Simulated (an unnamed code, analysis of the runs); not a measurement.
## 4,4'-biphenylene with amine ends, rings twisted by 0 degrees, between Au electrodes: current against bias, fitted and tested on a withheld row

System: 4,4'-biphenylene with amine ends, rings twisted by 0 degrees, between Au electrodes, 74 Au, 2 N, 12 C and 12 H in the cell. Electrodes: Au; the apex atoms were set 11.571 Å apart; the free molecule is Nc1ccc(-c2ccc(N)cc2)cc1. Cell as run: a = 8.825, b = 8.825, c = 32.851 Å, angles 90.0, 90.0, 60.0°, 100 atoms.

Method: DFT PBE, plane waves, PAW; transmission of a junction between electrodes; Landauer integrals over the computed T(E), interpolated linearly between its energies (unnamed code). The geometries were built with one ring and its anchor turned and were not relaxed; the cell's length changes from 32.85 to 32.40 Å as the molecule tilts, which mixes into the trend. Semilocal functionals put a molecule's frontier levels too near the Fermi level, so conductances off resonance usually come out too high. The mesh of 4 × 4 points across the current is coarse: where the lead's channel count steps, T(E) can show bumps that belong to the mesh. Spin-orbit coupling is left out, which matters for the bands of heavy atoms.

Current from the zero-bias T(E). The two levels move by half the bias each and T(E) is held rigid.

Results; the value marked ? is withheld:

```tsv
bias (V)	current (μA)
0	0.0000
0.1	0.1003
0.2	0.2020
0.3	0.3066
0.4	0.4150
0.5	?
0.6	0.6355
0.7	0.7521
0.8	0.8820
```

What current should the row at bias = 0.5 V hold? Fit a suitable law to the other rows.

**Law.** With a transmission fixed at zero bias and a window split evenly, the current is odd in the bias: the first term is the conductance and the next ones follow the change of the transmission across the window. In symbols, I = c1 V + c3 V³ + c5 V⁵, with current in μA.

**Fit.** Least squares on 7 rows gives c1 = 1.01404, c3 = 0.102757 and c5 = 0.053151.

```tsv
bias (V)	computed	fit	computed − fit
0.1	0.1003	0.10151	-0.00121
0.2	0.2020	0.20365	-0.00165
0.3	0.3066	0.30712	-0.00052
0.4	0.4150	0.41274	0.00226
0.6	0.6355	0.63475	0.00075
0.7	0.7521	0.75401	-0.00191
0.8	0.8820	0.88126	0.00074
```

In this fit the linear term is a conductance of 0.0131 G₀ (G₀ = 77.48 μS).

**Prediction.** At bias = 0.5 V the law predicts 0.52153 μA. The computed value is 0.5250 μA, 0.00347 above the prediction (0.7 % of it). The row lies between fitted rows, so this is an interpolation. The miss is 2.4 times the rms residual of the fit, 0.00143.

Measured cost: 3.4 min on 1 × NVIDIA GB200 (shared by up to 2 runs) with 16 threads of Arm Neoverse V2, shared host (unnamed code, SCF, transmission and DOS, PBE, H6Au37C6N, 100 atoms, k-mesh 4×4×1, cutoff 420 eV).

[Logs are printed without paths, hosts, clocks, repeated set-up lines and the standing remarks that a program may print on its own settings, such as how far it seeks lower states.]

[Hosts, paths, dates, database ids (printed as entryN), source tags and the programs' standing remarks are cut or masked in the printed files.]
